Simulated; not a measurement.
**Co(0001) film, 3 layers, cover H: surface scattering**

Aim: how much of the in-plane current does the surface defect in Co(0001) film, 3 layers, cover H reflect?

Program: an electronic-structure code. Level of theory: plane-wave DFT, PBE, PAW files, collinear spin; relaxation of the atoms about the surface defect; PAW set soft_1, in the first sound run; inputs show where later runs differ. Results are calculated unless marked as measured.

### 1. The structure

The cell holds 57 atoms: 54 Co and 3 H. Its edges and angles: a = 17.134 Å, b = 2.505 Å, c = 39.055 Å, α = 90.0°, β = 90.0°, γ = 90.0°. It derives from Co. Vacuum lies along a. The structure's axis is c.

### 2. Relaxing about the defect

The neighbours of the defect are let go while the lead's layers stay on their sites, since a lead must repeat to 0.01 Å.

input.yaml reads:

```yaml
crystal:
  lattice:
    - [17.13395, 0.0, 0.0]
    - [0.0, 2.5054, 0.0]
    - [0.0, 0.0, 39.0553208395]
  atoms:
    - { symbol: Co, position: [0.2626364615, 0.0, 0.0], spin: 2.0 }
    - { symbol: Co, position: [0.2626364615, 0.5, 0.0555555556], spin: 2.0 }
    - { symbol: Co, position: [0.3819697151, 0.0, 0.037037037], spin: 2.0 }
    - { symbol: Co, position: [0.3819697151, 0.5, 0.0925925926], spin: 2.0 }
    - { symbol: Co, position: [0.5013029687, 0.0, 0.0], spin: 2.0 }
    - { symbol: Co, position: [0.5013029687, 0.5, 0.0555555556], spin: 2.0 }
    - { symbol: Co, position: [0.2626364615, 0.0, 0.1111111111], spin: 2.0 }
    - { symbol: Co, position: [0.2626364615, 0.5, 0.1666666667], spin: 2.0 }
    - { symbol: Co, position: [0.3819697151, 0.0, 0.1481481481], spin: 2.0 }
    - { symbol: Co, position: [0.3819697151, 0.5, 0.2037037037], spin: 2.0 }
    - { symbol: Co, position: [0.5013029687, 0.0, 0.1111111111], spin: 2.0 }
    - { symbol: Co, position: [0.5013029687, 0.5, 0.1666666667], spin: 2.0 }
    - { symbol: Co, position: [0.2626364615, 0.0, 0.2222222222], spin: 2.0 }
    - { symbol: Co, position: [0.2626364615, 0.5, 0.2777777778], spin: 2.0 }
    - { symbol: Co, position: [0.3819697151, 0.0, 0.2592592593], spin: 2.0 }
    - { symbol: Co, position: [0.3819697151, 0.5, 0.3148148148], spin: 2.0 }
    - { symbol: Co, position: [0.5013029687, 0.0, 0.2222222222], spin: 2.0 }
    - { symbol: Co, position: [0.5013029687, 0.5, 0.2777777778], spin: 2.0 }
    - { symbol: Co, position: [0.2626364615, 0.0, 0.3333333333], spin: 2.0 }
    - { symbol: Co, position: [0.2626364615, 0.5, 0.3888888889], spin: 2.0 }
    - { symbol: Co, position: [0.3819697151, 0.0, 0.3703703704], spin: 2.0 }
    - { symbol: Co, position: [0.3819697151, 0.5, 0.4259259259], spin: 2.0 }
    - { symbol: Co, position: [0.5013029687, 0.0, 0.3333333333], spin: 2.0 }
    - { symbol: Co, position: [0.5013029687, 0.5, 0.3888888889], spin: 2.0 }
    - { symbol: Co, position: [0.2626364615, 0.0, 0.4444444444], spin: 2.0 }
    - { symbol: Co, position: [0.2626364615, 0.5, 0.5], spin: 2.0 }
    - { symbol: Co, position: [0.3819697151, 0.0, 0.4814814815], spin: 2.0 }
    - { symbol: Co, position: [0.3819697151, 0.5, 0.537037037], spin: 2.0 }
    - { symbol: Co, position: [0.5013029687, 0.0, 0.4444444444], spin: 2.0 }
    - { symbol: Co, position: [0.5013029687, 0.5, 0.5], spin: 2.0 }
    - { symbol: Co, position: [0.2626364615, 0.0, 0.5555555556], spin: 2.0 }
    - { symbol: Co, position: [0.2626364615, 0.5, 0.6111111111], spin: 2.0 }
    - { symbol: Co, position: [0.3819697151, 0.0, 0.5925925926], spin: 2.0 }
    - { symbol: Co, position: [0.3819697151, 0.5, 0.6481481481], spin: 2.0 }
    - { symbol: Co, position: [0.5013029687, 0.0, 0.5555555556], spin: 2.0 }
    - { symbol: Co, position: [0.5013029687, 0.5, 0.6111111111], spin: 2.0 }
    - { symbol: Co, position: [0.2626364615, 0.0, 0.6666666667], spin: 2.0 }
    - { symbol: Co, position: [0.2626364615, 0.5, 0.7222222222], spin: 2.0 }
    - { symbol: Co, position: [0.3819697151, 0.0, 0.7037037037], spin: 2.0 }
    - { symbol: Co, position: [0.3819697151, 0.5, 0.7592592593], spin: 2.0 }
    - { symbol: Co, position: [0.5013029687, 0.0, 0.6666666667], spin: 2.0 }
    - { symbol: Co, position: [0.5013029687, 0.5, 0.7222222222], spin: 2.0 }
    - { symbol: Co, position: [0.2626364615, 0.0, 0.7777777778], spin: 2.0 }
    - { symbol: Co, position: [0.2626364615, 0.5, 0.8333333333], spin: 2.0 }
    - { symbol: Co, position: [0.3819697151, 0.0, 0.8148148148], spin: 2.0 }
    - { symbol: Co, position: [0.3819697151, 0.5, 0.8703703704], spin: 2.0 }
    - { symbol: Co, position: [0.5013029687, 0.0, 0.7777777778], spin: 2.0 }
    - { symbol: Co, position: [0.5013029687, 0.5, 0.8333333333], spin: 2.0 }
    - { symbol: Co, position: [0.2626364615, 0.0, 0.8888888889], spin: 2.0 }
    - { symbol: Co, position: [0.2626364615, 0.5, 0.9444444444], spin: 2.0 }
    - { symbol: Co, position: [0.3819697151, 0.0, 0.9259259259], spin: 2.0 }
    - { symbol: Co, position: [0.3819697151, 0.5, 0.9814814815], spin: 2.0 }
    - { symbol: Co, position: [0.5013029687, 0.0, 0.8888888889], spin: 2.0 }
    - { symbol: Co, position: [0.5013029687, 0.5, 0.9444444444], spin: 2.0 }
    - { symbol: H, position: [0.5478104829, 0.5, 0.4259259259] }
    - { symbol: H, position: [0.5478104829, 0.0, 0.4814814815] }
    - { symbol: H, position: [0.5478104829, 0.5, 0.537037037] }
magnetization:
  spin_polarized: true
kpoints:
  mp_grid: { grid: [1, 9, 1] }
hamiltonian:
  xc: pbe
  pseudopotentials: { kind: paw, paw: { folder: soft_1 } }
scf:
  occupations: { method: fermi_dirac, width: 0.1 }
relax:
  f_tol: 0.03
  max_steps: 40
  constraints:
    - { sites: [0, 1, 2, 3, 4, 5, 6, 7, 8, 9, 10, 11, 12, 13, 14, 15, 16, 17, 18, 19, 22, 24, 25, 30, 31, 33, 36, 37, 38, 39, 40, 41, 42, 43, 44, 45, 46, 47, 48, 49, 50, 51, 52, 53] }
```

Run with:

```sh
dft run input.yaml --threads 8 --pin off --max-ram 15360MiB --backend cpu --events-out ev --progress --plain --runs-dir out
```

Numbers of over 12 decimals in the logs are rounded to 6 here.

Log:

```text
Engine: dft, x86_64-unknown-linux-gnu
Pseudopotentials: kind: paw
Pseudopotential: Co, paw, valence charge 17, recommended cutoff 420 eV (normal), soft_1/Co.paw
Pseudopotential: H, paw, valence charge 1, recommended cutoff 420 eV (normal), soft_1/H.paw
Functional definition: PBE
  parameter kappa = 0.804
  parameter beta = 0.066725
  exchange = pbe_x(kappa = kappa, mu = beta*pi^2/3)
  correlation = pbe_c(beta = beta)
Crystal: 57 atoms, lattice volume = 1676.543 Å³
Basis set: ecut = 420 eV, 32759 PW (Γ), exchange–correlation on 240×36×540 points (8 copies of the dense FFT grid, shifted against one another)
Bands: 618, of which v1, the nominal top of the filled ones, is band 461 counted from 1 (460 counted from 0)
Symmetry: 2 space group operations
Space group: Pm (ITA 6), of the structure as read, at distance tolerance 1.2e-4 Å
Magnetic group: BNS 6.18 (UNI 25), of the structure as read, at distance tolerance 1.2e-4 Å
k-points: 5 of 9
Non-local potential: Co, projectors of the file, l = 0: 3, l = 1: 2, l = 2: 3, l = 3: 1
Non-local potential: H, projectors of the file, l = 0: 2, l = 1: 1
PAW form: soft (Blöchl's): semilocal exchange-correlation on the pseudo side does not see the compensation charge
PAW one-centre angular grid: Co, 590 points (default); XC on 64 Gauss nodes
PAW one-centre angular grid: H, 110 points (default); XC on 64 Gauss nodes
Initial density: superposition of atomic densities (neutral atoms: chi_scale 0, normalization atom)
Starting moments: Σ|m| = 108 μB on 54 of 57 sites
Initial wavefunctions: pseudopotential atomic-orbital guess
Functional: x = pbe(κ = 0.804, μ = 0.219515), c = pbe(β = 0.066725)
SCF iter   1: F=—  HF=-276812.248120 eV  |F-HF|=—  |Δ(HF+E_count)|=         —  Δρ=3.41e-2 (↑1.29e-2 ↓3.41e-2)  dr2=6.05e1  dr2_m=3.98e0  M=100.849 μB ∫|m|=104.546 μB  β_m=0.30  ethr=3.10e-3  ⟨swp⟩=8.1  Hψ=29383  notcnv=0  defer=482
Mixer restart at iter 1: flushing history
preconditioner: auto → LDOS  [metal: Δε(μ)=0.004 eV  Ē_g=7.210 eV  σ=0.100 eV  W_gap=0.01  n_scr=322 (ndim 8)  ℏωp=20.1 eV  f_vac=0.552  D(μ)=66.02/eV (n_scr^D=476)]
spin=Collinear: LDOS preconditioning applied to the charge; magnetization (m = ρ↑ − ρ↓) channel mixes plain (no charge-response kernel on spin).
SCF iter   2: F=—  HF=-276802.531472 eV  |F-HF|=—  |Δ(HF+E_count)|=    9.72e0  Δρ=2.31e-2 (↑2.31e-2 ↓1.12e-2)  dr2=1.29e1  dr2_m=2.46e0  M=99.458 μB ∫|m|=104.723 μB  β_m=0.33  ethr=3.10e-3  ⟨swp⟩=2.5  Hψ=10241  notcnv=0  defer=793
SCF iter   3: F=—  HF=-276816.581237 eV  |F-HF|=—  |Δ(HF+E_count)|=    1.40e1  Δρ=1.36e-2 (↑1.36e-2 ↓7.47e-3)  dr2=4.17e0  dr2_m=9.37e-1  M=98.133 μB ∫|m|=104.344 μB  β_m=0.58  ethr=1.40e-3  ⟨swp⟩=3.0  Hψ=9008  notcnv=0  defer=793
SCF iter   4: F=—  HF=-276832.983976 eV  |F-HF|=—  |Δ(HF+E_count)|=    1.64e1  Δρ=6.89e-3 (↑5.08e-3 ↓6.89e-3)  dr2=1.43e0  dr2_m=1.31e-1  M=94.624 μB ∫|m|=103.168 μB  β_m=0.79  ethr=4.53e-4  ⟨swp⟩=2.8  Hψ=9587  notcnv=0  defer=793
SCF iter   5: F=—  HF=-276835.406169 eV  |F-HF|=—  |Δ(HF+E_count)|=    2.42e0  Δρ=4.26e-3 (↑2.93e-3 ↓4.26e-3)  dr2=3.49e-1  dr2_m=9.85e-2  M=92.143 μB ∫|m|=101.749 μB  β_m=0.88  ethr=1.55e-4  ⟨swp⟩=2.3  Hψ=11277  notcnv=0  defer=809
SCF iter   6: F=—  HF=-276835.484254 eV  |F-HF|=—  |Δ(HF+E_count)|=   7.81e-2  Δρ=4.00e-3 (↑3.10e-3 ↓4.00e-3)  dr2=4.34e-1  dr2_m=3.87e-2  M=91.509 μB ∫|m|=100.994 μB  β_m=0.76  ethr=3.78e-5  ⟨swp⟩=2.1  Hψ=11530  notcnv=0  defer=811
SCF iter   7: F=—  HF=-276835.425166 eV  |F-HF|=—  |Δ(HF+E_count)|=         —  Δρ=1.86e-3 (↑1.86e-3 ↓1.76e-3)  dr2=2.35e-2  dr2_m=4.30e-2  M=90.878 μB ∫|m|=100.356 μB  β_m=0.76  ethr=3.78e-5  ⟨swp⟩=2.6  Hψ=12575  notcnv=0  defer=811
SCF iter   8: F=—  HF=-276835.425576 eV  |F-HF|=—  |Δ(HF+E_count)|=   4.10e-4  Δρ=9.11e-4 (↑8.62e-4 ↓9.11e-4)  dr2=4.19e-2  dr2_m=3.22e-3  M=90.722 μB ∫|m|=100.182 μB  β_m=0.76  ethr=2.56e-6  ⟨swp⟩=2.6  Hψ=11786  notcnv=0  defer=811
SCF iter   9: F=—  HF=-276835.424484 eV  |F-HF|=—  |Δ(HF+E_count)|=   1.09e-3  Δρ=7.59e-4 (↑7.59e-4 ↓6.84e-4)  dr2=3.14e-2  dr2_m=1.50e-3  M=90.708 μB ∫|m|=100.146 μB  β_m=0.63  ethr=2.56e-6  ⟨swp⟩=2.3  Hψ=10913  notcnv=0  defer=811
SCF iter  10: F=—  HF=-276835.418732 eV  |F-HF|=—  |Δ(HF+E_count)|=   5.75e-3  Δρ=2.85e-4 (↑2.14e-4 ↓2.85e-4)  dr2=1.94e-3  dr2_m=5.43e-4  M=90.707 μB ∫|m|=100.129 μB  β_m=0.66  ethr=2.56e-6  ⟨swp⟩=2.0  Hψ=8507  notcnv=0  defer=811
SCF iter  11: F=—  HF=-276835.418558 eV  |F-HF|=—  |Δ(HF+E_count)|=   1.74e-4  Δρ=1.38e-4 (↑1.38e-4 ↓9.69e-5)  dr2=6.79e-4  dr2_m=5.49e-5  M=90.710 μB ∫|m|=100.113 μB  β_m=0.52  ethr=2.11e-7  ⟨swp⟩=2.3  Hψ=11202  notcnv=0  defer=811
SCF iter  12: F=—  HF=-276835.418425 eV  |F-HF|=—  |Δ(HF+E_count)|=   1.33e-4  Δρ=4.22e-5 (↑2.48e-5 ↓4.22e-5)  dr2=4.24e-5  dr2_m=5.43e-6  M=90.708 μB ∫|m|=100.108 μB  β_m=0.56  ethr=7.37e-8  ⟨swp⟩=2.4  Hψ=9653  notcnv=0  defer=811
SCF iter  13: F=—  HF=-276835.418432 eV  |F-HF|=—  |Δ(HF+E_count)|=   7.35e-6  Δρ=1.24e-5 (↑1.20e-5 ↓1.24e-5)  dr2=4.61e-6  dr2_m=6.78e-7  M=90.712 μB ∫|m|=100.106 μB  β_m=0.55  ethr=4.61e-9  ⟨swp⟩=3.1  Hψ=12697  notcnv=0  defer=811
SCF iter  14: F=—  HF=-276835.418434 eV  |F-HF|=—  |Δ(HF+E_count)|=   1.49e-6  Δρ=1.42e-5 (↑7.58e-6 ↓1.42e-5)  dr2=2.69e-5  dr2_m=3.85e-7  M=90.712 μB ∫|m|=100.105 μB  β_m=0.61  ethr=5.00e-10  ⟨swp⟩=2.2  Hψ=9842  notcnv=0  defer=811
SCF iter  15: F=-276835.418428 eV  HF=-276835.418434 eV  |F-HF|=6.07e-6  |Δ(HF+E_count)|=   3.35e-7  Δρ=8.20e-6 (↑3.77e-6 ↓8.20e-6)  dr2=6.35e-6  dr2_m=1.76e-7  M=90.712 μB ∫|m|=100.105 μB  ethr=5.00e-10  ⟨swp⟩=1.6  Hψ=15374  notcnv=0
SCF 1 converged in 15 iterations: F = -276835.418428 eV  dr2 = 6.35e-6
  greatest PAW one-centre occupation: 1.001 electrons in one spin orbital (limit 2), on the Co atom at site 25 (counted from 0), in its partial waves of l = 1
relax step   1: F+E_penalty+E_count = -276835.41842781 eV  Δ(F+E_penalty+E_count) = +0.000e0 eV  max|allowed force component| = 6.796e-1 eV/Å  Δτ_max = 0.0000 Å  (15 SCF iters, dr2 threshold 2.25e-5 eV, accepted)
Initial density: handed on by an earlier stage of this run
Starting moments: Σ|m| = 108 μB on 54 of 57 sites; this step starts from the density that it was given
Initial wavefunctions: those handed on with the density
iter 1 solved again at ethr=1.36e-5 eV; its pass at ethr=3.10e-3 eV (dr2=1.25e-1 eV) is discarded
SCF iter   1: F=—  HF=-276835.576320 eV  |F-HF|=—  |Δ(HF+E_count)|=         —  Δρ=1.65e-3 (↑1.40e-3 ↓1.65e-3)  dr2=1.25e-1  dr2_m=2.42e-2  M=90.630 μB ∫|m|=100.001 μB  β_m=0.30  ethr=1.36e-5  ⟨swp⟩=2.7  Hψ=21718  notcnv=0  defer=818
[...]
Free energy (F): -276835.656792 eV
Harris-Foulkes:  -276835.656792 eV  (|F-HF|=1.29e-8)
Internal energy: -276833.517046 eV  (E = F + TS)
E sigma→0 (E₀):  -276834.586919 eV
Entropy (-TS):   -2.139746 eV (-37.539 meV/atom)
Fermi energy:    3.470266 eV
--- Per-component energies (eV) ---
  E_band       = -27078.075658
  E_kinetic    = 15719.434209
  E_local      = -1115949.621823  (includes V_loc(G=0)·N_el)
  E_nonlocal   = 23502.533654
  E_hartree    = 543000.462099
  E_xc         = -4948.014282
  E_vxc        = -6363.363565  (∫ρ·V_xc dr)
  E_paw        = -84899.155141  (= ΣΔE_a)
  E_vpaw       = -29987.971192  (= ΣTr[D̂ρ^β])
  E_aug_tail   = -0.003640  (compensation charges beyond the density's cutoff)
  E_ewald      = 346740.847877
  E_smearing   = -2.139746  (= −TS)
  E_closure    = -0.000000  (closes the sum)
  Σ components = -276835.656792   (vs F -276835.656792, Δ=0.00e0)
--- Forces (eV/Å), atoms counted from 1 ---
  atom   1  Co     0.39519037     0.00000000    -0.00010598
  atom   2  Co     0.39306511    -0.00000000    -0.00122999
  atom   3  Co    -0.00120824     0.00000000     0.00601168
  atom   4  Co    -0.00238376    -0.00000000     0.00388349
  atom   5  Co    -0.39218962     0.00000000    -0.00102152
  atom   6  Co    -0.39280659    -0.00000000    -0.00198788
  atom   7  Co     0.39121968     0.00000000    -0.00454425
  atom   8  Co     0.39569664    -0.00000000    -0.00413027
  atom   9  Co    -0.00517760    -0.00000000     0.00131630
  atom  10  Co    -0.00070770    -0.00000000     0.00694528
  atom  11  Co    -0.39441700    -0.00000000    -0.00074659
  atom  12  Co    -0.39143837     0.00000000     0.00150583
  atom  13  Co     0.39029713     0.00000000     0.00034576
  atom  14  Co     0.40565082    -0.00000000    -0.02335420
  atom  15  Co    -0.01326169    -0.00000000    -0.00678785
  atom  16  Co     0.01206563     0.00000000    -0.08568354
  atom  17  Co    -0.39140850     0.00000000    -0.00612942
  atom  18  Co    -0.37585113     0.00000000    -0.00307252
  atom  19  Co     0.25003413    -0.00000000    -0.12389800
  atom  20  Co     0.14423076    -0.00000000    -0.06064790
  atom  21  Co    -0.00058767     0.00000000     0.00172228
  atom  22  Co    -0.00169678     0.00000000    -0.00013288
  atom  23  Co    -0.53552555     0.00000000    -0.11263430
  atom  24  Co     0.00508413     0.00000000     0.00913993
  atom  25  Co     0.09785589    -0.00000000    -0.00775860
  atom  26  Co     0.11653191    -0.00000000    -0.01437248
  atom  27  Co     0.00182673    -0.00000000     0.00154862
  atom  28  Co    -0.00128374    -0.00000000     0.00078020
  atom  29  Co    -0.00526419    -0.00000000    -0.00182047
  atom  30  Co     0.00812682     0.00000000     0.00677400
  atom  31  Co     0.02386673    -0.00000000     0.03238344
  atom  32  Co     0.12424048    -0.00000000     0.10513882
  atom  33  Co    -0.00180017     0.00000000     0.00085098
  atom  34  Co    -0.18682265    -0.00000000     0.17390597
  atom  35  Co    -0.00704444     0.00000000     0.00702044
  atom  36  Co    -0.00041007    -0.00000000     0.00319309
  atom  37  Co     0.35954122    -0.00000000     0.03807798
  atom  38  Co     0.38646555    -0.00000000     0.00064562
  atom  39  Co     0.01384364     0.00000000    -0.00013993
  atom  40  Co    -0.00233340    -0.00000000     0.00141087
[...]
atom  46  Co    -0.00414944    -0.00000000     0.00523807
  atom  47  Co    -0.38849164     0.00000000    -0.00552895
  atom  48  Co    -0.39506418     0.00000000    -0.00420281
  atom  49  Co     0.39449174    -0.00000000    -0.00471059
  atom  50  Co     0.39445200     0.00000000    -0.00441223
  atom  51  Co    -0.00407136    -0.00000000     0.00276047
  atom  52  Co    -0.00024816     0.00000000     0.00483235
  atom  53  Co    -0.39241875     0.00000000    -0.00211409
  atom  54  Co    -0.39224421    -0.00000000    -0.00206999
  atom  55  H      0.00294406    -0.00000000    -0.01425136
  atom  56  H     -0.00356357    -0.00000000    -0.00308352
  atom  57  H      0.00470275    -0.00000000    -0.00406619
  max |Σ_I F_I| component: 3.69e-5 eV/Å
--- Relaxed structure (4 steps of the walk, 4 accepted, 0 SCFs on fresh bases) ---
  F+E_penalty+E_count = -276835.65679235 eV   max|allowed force component| = 1.425e-2 eV/Å
  atoms:
    - { symbol: Co, position: [0.2626364615, 0.0, 0.0] }
    - { symbol: Co, position: [0.2626364615, 0.5, 0.0555555556] }
    - { symbol: Co, position: [0.381970, 0.0, 0.037037037] }
    - { symbol: Co, position: [0.381970, 0.5, 0.092593] }
    - { symbol: Co, position: [0.5013029687, 0.0, 0.0] }
    - { symbol: Co, position: [0.5013029687, 0.5, 0.0555555556] }
    - { symbol: Co, position: [0.2626364615, 0.0, 0.1111111111] }
    - { symbol: Co, position: [0.2626364615, 0.5, 0.1666666667] }
    - { symbol: Co, position: [0.381970, 0.0, 0.148148] }
    - { symbol: Co, position: [0.381970, 0.5, 0.2037037037] }
    - { symbol: Co, position: [0.5013029687, 0.0, 0.1111111111] }
    - { symbol: Co, position: [0.5013029687, 0.5, 0.1666666667] }
    - { symbol: Co, position: [0.2626364615, 0.0, 0.2222222222] }
    - { symbol: Co, position: [0.2626364615, 0.5, 0.2777777778] }
    - { symbol: Co, position: [0.381970, 0.0, 0.2592592593] }
    - { symbol: Co, position: [0.381970, 0.5, 0.314815] }
    - { symbol: Co, position: [0.5013029687, 0.0, 0.2222222222] }
    - { symbol: Co, position: [0.5013029687, 0.5, 0.2777777778] }
    - { symbol: Co, position: [0.2626364615, 0.0, 0.3333333333] }
    - { symbol: Co, position: [0.2626364615, 0.5, 0.388889] }
    - { symbol: Co, position: [0.378674, 0, 0.369723] }
    - { symbol: Co, position: [0.377561, 0.5, 0.425667] }
    - { symbol: Co, position: [0.5013029687, 0.0, 0.3333333333] }
    - { symbol: Co, position: [0.493585, 0.5, 0.387828] }
    - { symbol: Co, position: [0.2626364615, 0.0, 0.4444444444] }
    - { symbol: Co, position: [0.2626364615, 0.5, 0.5] }
    - { symbol: Co, position: [0.377503, 0, 0.481333] }
    - { symbol: Co, position: [0.377030, 0.5, 0.537066] }
    - { symbol: Co, position: [0.496841, 0, 0.443884] }
    - { symbol: Co, position: [0.496150, 0.5, 0.500184] }
    - { symbol: Co, position: [0.2626364615, 0.0, 0.5555555556] }
    - { symbol: Co, position: [0.2626364615, 0.5, 0.611111] }
    - { symbol: Co, position: [0.377603, 0, 0.592860] }
    - { symbol: Co, position: [0.381970, 0.5, 0.6481481481] }
    - { symbol: Co, position: [0.493557, 0, 0.556344] }
    - { symbol: Co, position: [0.493880, 0.5, 0.611386] }
    - { symbol: Co, position: [0.2626364615, 0.0, 0.666667] }
    - { symbol: Co, position: [0.2626364615, 0.5, 0.7222222222] }
    - { symbol: Co, position: [0.381970, 0.0, 0.703704] }
    - { symbol: Co, position: [0.381970, 0.5, 0.759259] }
    - { symbol: Co, position: [0.5013029687, 0.0, 0.666667] }
    - { symbol: Co, position: [0.5013029687, 0.5, 0.7222222222] }
    - { symbol: Co, position: [0.2626364615, 0.0, 0.777778] }
    - { symbol: Co, position: [0.2626364615, 0.5, 0.833333] }
    - { symbol: Co, position: [0.381970, 0.0, 0.8148148148] }
    - { symbol: Co, position: [0.381970, 0.5, 0.8703703704] }
    - { symbol: Co, position: [0.5013029687, 0.0, 0.777778] }
    - { symbol: Co, position: [0.5013029687, 0.5, 0.833333] }
    - { symbol: Co, position: [0.2626364615, 0.0, 0.888889] }
    - { symbol: Co, position: [0.2626364615, 0.5, 0.9444444444] }
    - { symbol: Co, position: [0.381970, 0.0, 0.925926] }
    - { symbol: Co, position: [0.381970, 0.5, 0.981481] }
    - { symbol: Co, position: [0.5013029687, 0.0, 0.888889] }
    - { symbol: Co, position: [0.5013029687, 0.5, 0.9444444444] }
    - { symbol: H, position: [0.548627, 0.5, 0.425150] }
    - { symbol: H, position: [0.548232, 0, 0.481457] }
    - { symbol: H, position: [0.547336, 0.5, 0.538768] }
[key lines of the parts left out:]
SCF converged after 11 iterations
Magnetization: 90.5963 μB (505.7981 up, 415.2019 down)
```

Run time: 43 min. Hardware: 8 threads of Intel Xeon at 2.70GHz, shared host; peak memory 9.2 GiB.

Step by step:

```csv
step,energy less that of the first step (eV),largest force component (eV/Å)
1,0.0000,0.6796
2,-0.1596,0.3863
3,-0.2375,0.0381
4,-0.2384,0.0143
```

The run keeps the 2 symmetry operations that it works with, so distortions that break them were not tested.

The atoms that moved most (Å):

```
atom      dx     dy      dz  length
Co24  -0.132  0.000  -0.041   0.139
Co35  -0.133  0.000   0.031   0.136
Co36  -0.127  0.000   0.011   0.128
Co30  -0.088  0.000   0.007   0.089
Co28  -0.085  0.000   0.001   0.085
Co29  -0.076  0.000  -0.022   0.080
Co27  -0.077  0.000  -0.006   0.077
Co22  -0.076  0.000  -0.010   0.076
```

Numbers from this step:

```
free energy             : -276835.6568 eV
energy at zero smearing : -276834.5869 eV
Fermi energy            : 3.470 eV
magnetization           : 90.60 μB
absolute magnetization  : 100.0 μB
```

The largest force component on a free atom ends at 0.014 eV/Å, under the tolerance of 0.03, after 4 steps.

[end of part 1 of 2]

[Logs are printed without paths, hosts, clocks, repeated set-up lines and the standing remarks that a program may print on its own settings, such as how far it seeks lower states.]

[Hosts, paths, dates, database ids (printed as entryN), source tags and the programs' standing remarks are cut or masked in the printed files.]
